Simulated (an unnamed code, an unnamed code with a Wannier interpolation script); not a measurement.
An input for the unnamed code (HfS2 (1T monolayer)):

```yaml
crystal:
  lattice:
    - [3.6554833403, 0.0, 0.0]
    - [-1.8277416701, 3.1657414358, 0.0]
    - [0.0, 0.0, 29.0]
  atoms:
    - { symbol: Hf, position: [0.0, 0.0, 0.5] }
    - { symbol: S, position: [0.3333333333, 0.6666666667, 0.5497738603] }
    - { symbol: S, position: [0.6666666667, 0.3333333333, 0.4502261397] }
  periodic: [true, true, false]
kpoints:
  mp_grid: { grid: [12, 12, 1] }
hamiltonian:
  xc: pbe
scf:
  occupations: { method: fixed }
gw:
  n_empty_bands: 545
  ecut_chi: 80.0
  qp_bands: [v6, c3]
  screening: { model: contour_deformation }
```

```sh
dft run input.yaml --threads 12 --pin off --max-ram 27648MiB --backend cpu --events-out ev --progress --plain --runs-dir out
```

Estimate wall time and host memory on 12 threads of Intel Xeon 6975P-C (Granite Rapids), shared host.

It took 16 min; on shared hardware allow 7.9 min to 32 min. Peak host memory was 8.4 GiB. The sizes that set the cost: 6433 plane waves a state, 19 irreducible k points, 564 bands summed, 565 plane waves in the screening and 6 SCF cycles.

The screening grows as filled bands × empty bands × pairs of k points, times the square of the screening basis for the matrix.

[Paths, hosts, dates, memory and timing lines, banners, echoed tables and standing remarks are left out of the program output.]

[Logs are printed without paths, hosts, clocks, repeated set-up lines and the standing remarks that a program may print on its own settings, such as how far it seeks lower states.]

[Runs of the session that timed out or met a known fault of the program may be left out.]

[Hosts, paths, dates, database ids (printed as entryN), source tags and the programs' standing remarks are cut or masked in the printed files.]
